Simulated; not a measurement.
# In2S2 monolayer in a perpendicular field, part 2 of 3

Aim: how the In2S2 monolayer screens a field along its normal, and what the field does to its bands. A positive field points along +c.

Plane-wave DFT, PBE-D4, built-in PAW (the session's first sound run).

So far. Step 2 (Relaxing the slab): The lattice constant a goes from 3.900 to 3.870 Å.

### 3. Atoms held, field 0

A sawtooth potential applies the field, turning back in the middle of the vacuum. With the dipole correction the typed value is the field outside the slab. The induced dipole is small, so the SCF threshold is tight.

The cell differs from the one that the last finished run ended in (c 41.013 → 23.185 Å).

input.yaml reads:

```yaml
crystal:
  lattice:
    - [3.8696308736, 0.0, 0.0]
    - [-1.9348154368, 3.3511986398, 0.0]
    - [0.0, 0.0, 23.1851800525]
  atoms:
    - { symbol: S, position: [0.3333333333, 0.6666666667, 0.3881789997] }
    - { symbol: In, position: [0.0, 0.0, 0.4397230326] }
    - { symbol: In, position: [0.0, 0.0, 0.5602769674] }
    - { symbol: S, position: [0.3333333333, 0.6666666667, 0.6118210003] }
kpoints:
  mp_grid: { grid: [12, 12, 1] }
  band_path:
    path: [[0, 0, 0], [0.5, 0, 0], [0.33333333, 0.33333333, 0], [0, 0, 0]]
    npoints: 16
hamiltonian:
  xc: pbe
  dispersion: d4
scf:
  occupations: { method: fermi_dirac, width: 0.02585 }
  convergence: { dr2_threshold: 1.0e-10 }
efield:
  axis: 3
  dipole_correction: true
  ramp_position: 0.97
  ramp_width: 0.06
  amplitude: 0
output:
  dos: { projected: true, e_range: [-6, 5] }
  bader: true
  write_potential: true
  write_density: true
  volumetric_format: npy
  elf: true
```

The run is started by

```
$ dft run input.yaml --threads 2 --pin off --max-ram 3072MiB --backend cpu --events-out ev --progress --plain --runs-dir out
```

Numbers of over 12 decimals in the logs are rounded to 6 here.

What it wrote:

```text
[...]
Crystal: 4 atoms, lattice volume = 300.663 Å³
Basis set: ecut = 420 eV, 5957 PW (Γ)
Bands: 23, of which v1, the nominal top of the filled ones, is band 19 counted from 1 (18 counted from 0)
Symmetry: 6 space group operations
k-points: 19 of 144 (time reversal used)
[...]
SCF iter   1: F=—  HF=-13002.874148 eV  |F-HF|=—  |Δ(HF+E_count)|=         —  Δρ=1.14e-3  dr2=6.36e-3  ethr=1.77e-3  p=0.000 e·Å  D=4.62e-14 V/Å  ΔV_dip=-0.00 eV  dr2_dipole=3.53e-8  V_vac-E_F(+/−)=5.36/5.36 eV  ⟨swp⟩=9.2  Hψ=2583  notcnv=0
efield: sawtooth ramp at fractional position 0.9700 (set: `efield.ramp_position`, or a place that a band, a saddle search or an elastic batch's reference lends), width 0.0600; the density the first Hamiltonian is built on has a dipole p = 0.000 e·Å; the dipole correction subtracts the counter field D = 4.62e-14 V/Å, which shifts the + side's vacuum level by -0.00 eV against the − side's; the planar-averaged density in the ramp window peaks in size at 4.1e-6 e/Å³
[...]
SCF iter   2: F=—  HF=-13002.873403 eV  |F-HF|=—  |Δ(HF+E_count)|=   7.45e-4  Δρ=3.76e-4  dr2=1.04e-3  ethr=1.67e-5  p=-0.000 e·Å  D=-5.32e-5 V/Å  ΔV_dip=0.00 eV  dr2_dipole=2.75e-7  V_vac-E_F(+/−)=5.39/5.39 eV  ⟨swp⟩=2.0  Hψ=917  notcnv=0
[...]
SCF iter  10: F=-13002.873859 eV  HF=-13002.873859 eV  |F-HF|=2.55e-11  |Δ(HF+E_count)|=  3.89e-10  Δρ=8.35e-8  dr2=2.64e-11  ethr=1.00e-12  p=-0.000 e·Å  D=-5.45e-8 V/Å  ΔV_dip=0.00 eV  dr2_dipole=8.59e-13  V_vac-E_F(+/−)=5.43/5.43 eV  ⟨swp⟩=3.4  Hψ=1171  notcnv=0
SCF 1 converged in 10 iterations: F = -13002.873859 eV  dr2 = 2.64e-11
[...]
NSCF: frozen V_eff on 49 k-points
efield: sawtooth ramp at fractional position 0.9700 (kept from the solve that this one continues, or follows in the run), width 0.0600; the density the first Hamiltonian is built on has a dipole p = -0.000 e·Å; the dipole correction subtracts the counter field D = -5.45e-8 V/Å, which shifts the + side's vacuum level by +0.00 eV against the − side's; the planar-averaged density in the ramp window peaks in size at 1.3e-7 e/Å³
WARN: The output density's exchange-correlation potential varies sharply where the density is thin. Do not read a vacuum level from v_tot or v_xc, or from such a field of the output density. On a cell that repeats whose density bears no net charge and no dipole along the vacuum's axis use v_es (v_loc + v_h of the components); under efield.dipole_correction with no amplitude use v_es + v_field, which holds any externa [...]
SCF converged after 10 iterations
Free energy (F): -13002.873859 eV
[...]
Internal energy: -13002.873859 eV  (E = F + TS)
E sigma→0 (E₀):  -13002.873859 eV
Fermi energy:    -1.187557 eV
Dipole field:    D = 0.000001 V/Å  (p = 0.000002 e·Å, saw-weighted, corrected)
Work function:   Φ+ = 5.4336 eV   Φ− = 5.4336 eV
Levels:          The Fermi level and band energies are counted from a zero that moves with the ramp; work functions are not
[...]
--- Band table (eV; the first three rows and the last of 19) ---
  k-point 0: bands = [... 15 lower, -2.8713, -2.8096, -2.8096, -2.2526, -0.2891, 1.1461, 3.4728, 3.4728]
  k-point 1: bands = [... 15 lower, -3.1571, -2.9514, -2.8809, -2.2065, 0.0268, 1.4852, 3.0341, 3.5370]
  k-point 2: bands = [... 15 lower, -3.7394, -3.1584, -3.0661, -2.1670, 0.5609, 1.8045, 2.6190, 3.5621]
  k-point 18: bands = [... 15 lower, -5.1142, -3.9498, -3.5390, -3.0542, 0.5636, 1.3935, 2.1050, 3.1489]
--- Bader charges: 4 sites ---
  site symbol  charge [e]  shift [e]
     0      S     -0.8225     0.0021
     1     In      0.8225     0.0021
     2     In      0.8225     0.0021
     3      S     -0.8225     0.0021
  estimated error of the sums over rays = 3.1e-4 e
```

It took 17 s on 2 threads of Intel Xeon 6975P-C (Granite Rapids), shared host; peak memory 0.65 GiB.

Numbers from this step:

- dipole along the normal: 1.60e-6 e·Å
- gap along the path: 1.874 eV
- smallest direct gap along the path: 1.963 eV
- ionisation energy, upper face: 6.409 eV
- electron affinity, upper face: 4.535 eV
- gap, the smaller of path and mesh: 1.874 eV

Running mean over a fixed 2.8 Å (it still follows the layers) of the planar mean; the ramp of the sawtooth is left out. The electron's electrostatic potential energy less the Fermi level by z:

```
z (Å)  electron's electrostatic potential energy less the Fermi level (eV)
  3.0                                                                 5.43
  3.5                                                                 5.43
  4.0                                                                 5.43
  4.5                                                                 5.43
  5.0                                                                 5.43
  5.5                                                                 5.43
  6.0                                                                 5.40
  6.5                                                                 5.30
  7.0                                                                 4.80
  7.5                                                                 3.33
  8.0                                                                 1.27
  8.5                                                                -1.13
  9.0                                                                -3.54
  9.5                                                                -5.31
 10.0                                                                -5.38
 10.5                                                                -4.19
 11.0                                                                -3.04
 11.5                                                                -2.71
 12.0                                                                -2.83
 12.5                                                                -3.71
 13.0                                                                -5.00
 13.5                                                                -5.57
 14.0                                                                -4.33
 14.5                                                                -2.03
 15.0                                                                0.395
 15.5                                                                 2.62
 16.0                                                                 4.36
 16.5                                                                 5.20
 17.0                                                                 5.38
 17.5                                                                 5.42
 18.0                                                                 5.43
 18.5                                                                 5.43
 19.0                                                                 5.43
 19.5                                                                 5.43
 20.0                                                                 5.43
```

The density of states has structure finer than the step of the table below, so its rows give means over 0.25 eV, whole bins alone (the curve runs from -6 to 2.88 eV). Peaks (eV: height): -3.880: 3.67, -3.630: 7.98, -2.770: 13.9, -2.500: 13.7, -1.730: 6.21, -0.980: 10.5, 1.830: 6.31.

The density of states by energy, zero at the Fermi level of the run, which the smearing sets inside the gap; means over each step:

```csv
energy (eV),density of states (states/eV a cell)
-5.75,1.80
-5.50,1.58
-5.25,0.902
-5.00,0.688
-4.75,0.585
-4.50,0.535
-4.25,0.712
-4.00,1.58
-3.75,2.66
-3.50,3.92
-3.25,1.77
-3.00,3.97
-2.75,6.20
-2.50,6.86
-2.25,2.53
-2.00,1.92
-1.75,3.38
-1.50,1.61
-1.25,1.54
-1.00,3.01
-0.75,0
-0.50,0
-0.25,0
0.00,0
0.25,0
0.50,0
0.75,0
1.00,0.0864
1.25,0.222
1.50,0.976
1.75,2.93
2.00,4.12
2.25,3.57
2.50,2.43
2.75,0.804
```

Projected DOS per atom over height of the atomic layer and energy from the Fermi level. Layers: S In In S from below.

Ten even steps from '0' (0.00 states/eV) to '9' (2.70 states/eV), each cell a mean:
```
0110
2332
2332
0000
0000
0000
0000
0000
0000
2002
1111
3113
3003
9119
6116
2112
3223
1001
0000
0000
1001
1111
```
Columns: height of the atomic layer (Å) from 9 to 14.2 (not evenly spaced); rows upwards: energy from the Fermi level (eV) from -5.96 to 2.86.

The electronic bands at the labelled points (eV, zero at the Fermi level of the run, which the smearing sets inside the gap):

```csv
point,band 16,band 17,band 18,band 19,band 20,band 21,band 22,band 23
Γ,-1.68,-1.62,-1.62,-1.06,0.90,2.33,4.66,4.66
halfway,-2.81,-2.23,-2.11,-1.02,2.05,2.33,4.21,4.24
M,-2.69,-2.59,-2.53,-1.79,1.46,1.80,3.50,3.97
halfway,-3.33,-2.95,-2.43,-1.78,1.80,2.28,3.73,4.10
K,-3.93,-2.76,-2.35,-1.87,1.75,2.58,3.29,4.34
halfway,-2.75,-2.73,-2.53,-1.06,2.33,2.64,3.88,4.61
Γ,-1.68,-1.62,-1.62,-1.06,0.90,2.33,4.66,4.66
```

Valence density in the ca plane at fractional y = 0.667, with atoms of S within 0.2 Å of it. It is the smooth field of the valence electrons, not physical close to the nuclei.

Values in units of 1e-1 e/Å³, 6 rows by 16 columns, each cell a mean:
```
0.0 0.0 0.0 0.0 0.0 0.0 0.2 0.9 2.3 1.6 1.1 2.4 1.4 0.4 0.0 0.0
0.0 0.0 0.0 0.0 0.0 0.0 0.3 1.4 2.2 1.3 1.0 2.1 1.7 0.6 0.1 0.0
0.0 0.0 0.0 0.0 0.0 0.1 1.5 6.4 3.6 0.7 0.5 2.1 6.5 3.2 0.2 0.0
0.0 0.0 0.0 0.0 0.0 0.1 3.9 8.3 6.2 0.6 0.3 3.1 8.1 7.3 0.4 0.0
0.0 0.0 0.0 0.0 0.0 0.1 3.3 9.2 5.7 0.6 0.4 2.8 9.0 6.5 0.4 0.0
0.0 0.0 0.0 0.0 0.0 0.1 1.0 4.3 2.9 0.9 0.7 2.0 4.5 2.0 0.1 0.0
```
Columns run along c (16.0 Å, from fractional 0.07 to 0.76 of the cell), rows up along a (3.9 Å). Atoms in or near the plane, at fractional coordinates: S at (0.39, 0.33), S at (0.61, 0.33).

Electrostatic potential energy in the ca plane at fractional y = 0.667, with atoms of S within 0.2 Å of it. With pseudopotentials it is smooth inside the atoms' cores, unlike the true potential.

Ten even steps from '0' (-35 eV) to '9' (4 eV), each cell a mean:
```
99999999999999999999988777899877788999999999
99999999999999999999987767888876788999999999
99999999999999999999988778899877788999999999
99999999999999999998888888999888888889999999
99999999999999999986336889999998863368999999
99999999999999999971001799999999610017999999
99999999999999999960100699999998601106999999
99999999999999999971002799999999720017999999
99999999999999999986446889999998864468999999
99999999999999999999888888899888888899999999
```
Columns run along c (16.0 Å, from fractional 0.07 to 0.76 of the cell; values clipped at the 3rd and 97th percentile), rows up along a (3.9 Å). Atoms in or near the plane, at fractional coordinates: S at (0.39, 0.33), S at (0.61, 0.33).

ELF in the ca plane at fractional y = 0.667, with atoms of S within 0.2 Å of it. It is the smooth field of the valence electrons, not physical close to the nuclei.

Ten even steps from '0' (0.00) to '9' (0.93), each cell a mean:
```
00000000000000000012222222344322222211000000
00000000000000000000011222355322211000000000
00000000000000000112332222344322223321000000
00000000000000012467776322222222467776421000
00000000000000135799988741100124788999753100
00000000000000247999448852000025874599974200
00000000000000247998116852000026861189974200
00000000000000247999668852000025885699864100
00000000000000125789988631111123689998752100
00000000000000002456775322222222357765420000
```
Columns run along c (16.0 Å, from fractional 0.07 to 0.76 of the cell), rows up along a (3.9 Å). Atoms in or near the plane, at fractional coordinates: S at (0.39, 0.33), S at (0.61, 0.33).

The gap is 1.87 eV, with the valence edge 6.41 eV and the conduction edge 4.54 eV under the upper vacuum level.

### 4. Single point, field 0.1 V/Å

Changes to input.yaml since step 3:

```diff
@@ -26,6 +26,4 @@
   ramp_width: 0.06
-  amplitude: 0
+  amplitude: 0.1
 output:
-  dos: { projected: true, e_range: [-6, 5] }
-  bader: true
   write_potential: true
@@ -33,2 +31 @@
   volumetric_format: npy
-  elf: true
```

What it wrote:

```text
[...]
Crystal: 4 atoms, lattice volume = 300.663 Å³
Basis set: ecut = 420 eV, 5957 PW (Γ)
Bands: 23, of which v1, the nominal top of the filled ones, is band 19 counted from 1 (18 counted from 0)
Symmetry: 6 space group operations
k-points: 19 of 144 (time reversal used)
[...]
--- Band table (eV; the first three rows and the last of 19) ---
  k-point 0: bands = [... 15 lower, -2.8774, -2.8042, -2.8042, -2.2532, -0.2897, 1.1458, 3.4722, 3.4722]
  k-point 1: bands = [... 15 lower, -3.1524, -2.9569, -2.8762, -2.2070, 0.0261, 1.4848, 3.0318, 3.5364]
  k-point 2: bands = [... 15 lower, -3.7379, -3.1628, -3.0625, -2.1674, 0.5602, 1.8040, 2.6181, 3.5524]
  k-point 18: bands = [... 15 lower, -5.1135, -3.9517, -3.5380, -3.0546, 0.5631, 1.3930, 2.1045, 3.1484]
[key lines of the parts left out:]
SCF converged after 13 iterations
Free energy (F): -13002.876295 eV
Fermi energy:    -1.188045 eV
Dipole field:    D = 0.029324 V/Å  (p = 0.048724 e·Å, saw-weighted, corrected)
```

It took 7.1 s on 2 threads; peak memory 0.59 GiB; 14 s of CPU time.

The dipole is 0.0487 e·Å, and the gap 1.874 eV.

### 5. Single point, field -0.1 V/Å

Changes to input.yaml since step 4:

```diff
@@ -26,3 +26,3 @@
   ramp_width: 0.06
-  amplitude: 0.1
+  amplitude: -0.1
 output:
```

What it wrote:

```text
[...]
Crystal: 4 atoms, lattice volume = 300.663 Å³
Basis set: ecut = 420 eV, 5957 PW (Γ)
Bands: 23, of which v1, the nominal top of the filled ones, is band 19 counted from 1 (18 counted from 0)
Symmetry: 6 space group operations
k-points: 19 of 144 (time reversal used)
[...]
--- Band table (eV; the first three rows and the last of 19) ---
  k-point 0: bands = [... 15 lower, -2.8774, -2.8042, -2.8042, -2.2532, -0.2897, 1.1458, 3.4722, 3.4722]
  k-point 1: bands = [... 15 lower, -3.1524, -2.9569, -2.8762, -2.2070, 0.0261, 1.4848, 3.0318, 3.5364]
  k-point 2: bands = [... 15 lower, -3.7379, -3.1628, -3.0625, -2.1674, 0.5602, 1.8040, 2.6181, 3.5524]
  k-point 18: bands = [... 15 lower, -5.1135, -3.9517, -3.5380, -3.0546, 0.5631, 1.3930, 2.1045, 3.1484]
[key lines of the parts left out:]
SCF converged after 13 iterations
Free energy (F): -13002.876295 eV
Fermi energy:    -1.188045 eV
Dipole field:    D = -0.029324 V/Å  (p = -0.048724 e·Å, saw-weighted, corrected)
```

The job ended after 7 s (2 threads; peak memory 0.59 GiB).

The dipole is -0.0487 e·Å, and the gap 1.874 eV.

### 6. Single point, field 0.5 V/Å

Changes to input.yaml since step 5:

```diff
@@ -26,3 +26,3 @@
   ramp_width: 0.06
-  amplitude: -0.1
+  amplitude: 0.5
 output:
```

What it wrote:

```text
[...]
Crystal: 4 atoms, lattice volume = 300.663 Å³
Basis set: ecut = 420 eV, 5957 PW (Γ)
Bands: 23, of which v1, the nominal top of the filled ones, is band 19 counted from 1 (18 counted from 0)
Symmetry: 6 space group operations
k-points: 19 of 144 (time reversal used)
[...]
--- Band table (eV; the first three rows and the last of 19) ---
  k-point 0: bands = [... 15 lower, -2.9540, -2.7476, -2.7476, -2.2666, -0.3043, 1.1383, 2.2402, 3.4574]
  k-point 1: bands = [... 15 lower, -3.0963, -3.0310, -2.8221, -2.2187, 0.0105, 1.4762, 2.3249, 3.0242]
  k-point 2: bands = [... 15 lower, -3.7097, -3.2308, -3.0144, -2.1771, 0.5444, 1.7884, 2.5250, 2.6811]
  k-point 18: bands = [... 15 lower, -5.0981, -3.9933, -3.5170, -3.0646, 0.5507, 1.3816, 2.0921, 3.1367]
[key lines of the parts left out:]
SCF converged after 13 iterations
Free energy (F): -13002.934796 eV
Fermi energy:    -1.200036 eV
Dipole field:    D = 0.146780 V/Å  (p = 0.243884 e·Å, saw-weighted, corrected)
```

Elapsed: 7.8 s, on 2 threads; peak memory 0.58 GiB; 15 s of CPU time.

The dipole is 0.244 e·Å, and the gap 1.868 eV.

### 7. Single point, field -0.3 V/Å

Changes to input.yaml since step 6:

```diff
@@ -26,4 +26,6 @@
   ramp_width: 0.06
-  amplitude: 0.5
+  amplitude: -0.3
 output:
+  dos: { projected: true, e_range: [-6, 5] }
+  bader: true
   write_potential: true
@@ -31 +33,2 @@
   volumetric_format: npy
+  elf: true
```

What it wrote:

```text
[...]
Crystal: 4 atoms, lattice volume = 300.663 Å³
Basis set: ecut = 420 eV, 5957 PW (Γ)
Bands: 23, of which v1, the nominal top of the filled ones, is band 19 counted from 1 (18 counted from 0)
Symmetry: 6 space group operations
k-points: 19 of 144 (time reversal used)
[...]
k-point 2: bands = [... 15 lower, -3.7271, -3.1907, -3.0412, -2.1706, 0.5551, 1.7992, 2.6086, 3.2153]
  k-point 18: bands = [... 15 lower, -5.1079, -3.9660, -3.5305, -3.0579, 0.5590, 1.3893, 2.1004, 3.1446]
--- Bader charges: 4 sites ---
  site symbol  charge [e]  shift [e]
     0      S     -0.8047     0.0021
     1     In      0.8286     0.0021
     2     In      0.8164     0.0021
     3      S     -0.8402     0.0021
  estimated error of the sums over rays = 3.3e-4 e
[key lines of the parts left out:]
SCF converged after 12 iterations
Free energy (F): -13002.895789 eV
Fermi energy:    -1.191986 eV
Dipole field:    D = -0.088006 V/Å  (p = -0.146228 e·Å, saw-weighted, corrected)
```

The job ended after 19 s (2 threads; peak memory 0.63 GiB; 37 s of CPU time).

The dipole is -0.146 e·Å, and the gap 1.872 eV.

(Continued in part 3 of 3.)

[Logs are printed without paths, hosts, clocks, repeated set-up lines and the standing remarks that a program may print on its own settings, such as how far it seeks lower states.]

[Hosts, paths, dates, database ids (printed as entryN), source tags and the programs' standing remarks are cut or masked in the printed files.]

[Maps of the electrostatic potential energy from the program leave out the sawtooth potential of an applied field or a dipole correction, so their vacuum need not be flat; planar profiles and work functions include it.]

[The density of states shown here was stored with 400 of the rows of the run's finer table, so its peaks can read low, often by over a quarter, or be missed, and its means over a window can be off by a tenth or more.]
